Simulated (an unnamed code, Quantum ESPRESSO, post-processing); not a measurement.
Computed results, one entry a study.

```cif
data_mopd17
_symmetry_space_group_name_H-M 'P 1'
_symmetry_Int_Tables_number 1
_cell_length_a 2.7860
_cell_length_b 2.7860
_cell_length_c 35.5227
_cell_angle_alpha 90.000
_cell_angle_beta 90.000
_cell_angle_gamma 90.000
_cell_volume 275.72
loop_
_atom_site_label
_atom_site_type_symbol
_atom_site_fract_x
_atom_site_fract_y
_atom_site_fract_z
_atom_site_occupancy
Pd1 Pd 0.00000 0.00000 0.00000 1
Pd2 Pd 0.50000 0.50000 0.05546 1
Pd3 Pd 0.00000 0.00000 0.11092 1
Pd4 Pd 0.50000 0.50000 0.16637 1
Pd5 Pd 0.00000 0.00000 0.22183 1
Pd6 Pd 0.50000 0.50000 0.27729 1
Pd7 Pd 0.00000 0.00000 0.33275 1
Pd8 Pd 0.50000 0.50000 0.38820 1
Mo9 Mo 0.00000 0.00000 0.44454 1
Pd10 Pd 0.50000 0.50000 0.50088 1
Pd11 Pd 0.00000 0.00000 0.55634 1
Pd12 Pd 0.50000 0.50000 0.61180 1
Pd13 Pd 0.00000 0.00000 0.66725 1
Pd14 Pd 0.50000 0.50000 0.72271 1
Pd15 Pd 0.00000 0.00000 0.77817 1
Pd16 Pd 0.50000 0.50000 0.83363 1
Pd17 Pd 0.00000 0.00000 0.88908 1
Pd18 Pd 0.50000 0.50000 0.94454 1
_calc_subject 'Ballistic transmission: 1 layers of Mo in Pd(100), on the host's sites'
_calc_method 'plane-wave DFT, PBEsol, GBRV ultrasoft pseudopotentials (and 2 further levels or steps)'
_calc_program 'Quantum ESPRESSO 7.5, the unnamed code and post-processing'
_calc_settings_of_one_run 'cutoff 40 Ry, smearing, Marzari-Vanderbilt smearing, smearing width 0.01 Ry, SCF threshold 1.00e-7 Ry, gbrv-pbesol-1.5 potentials, 9×9×1 k-mesh, mpi ranks 4, pools 4, omp threads 1, 1 layers'
_calc_notes 'The program’s warnings: large negative density. The geometry is as built, not relaxed, and the leads are short.'
_calc_conductance_by_pwcond_in_doubt '0.491 G₀'
_calc_conductance_by_dft '0.415 G₀'
```

Measured cost of this study's runs, whether or not they are used above (PBEsol, MoPd17, 18 atoms), on shared hosts:

| program | run | k-mesh | cutoff | hardware | wall time |
| --- | --- | --- | --- | --- | --- |
| unnamed code | SCF and transmission | 9×9×1 | 420 eV | 4 threads of Intel Xeon 6975P-C (Granite Rapids) | 19 s |

Each time is that of one step. Some steps read the files of earlier runs, which need not all be listed here.

[Logs are printed without paths, hosts, clocks, repeated set-up lines and the standing remarks that a program may print on its own settings, such as how far it seeks lower states.]

[Hosts, paths, dates, database ids (printed as entryN), source tags and the programs' standing remarks are cut or masked in the printed files.]

[Maps of the electrostatic potential energy from the unnamed code leave out the sawtooth potential of an applied field or a dipole correction, so their vacuum need not be flat; planar profiles and work functions include it.]
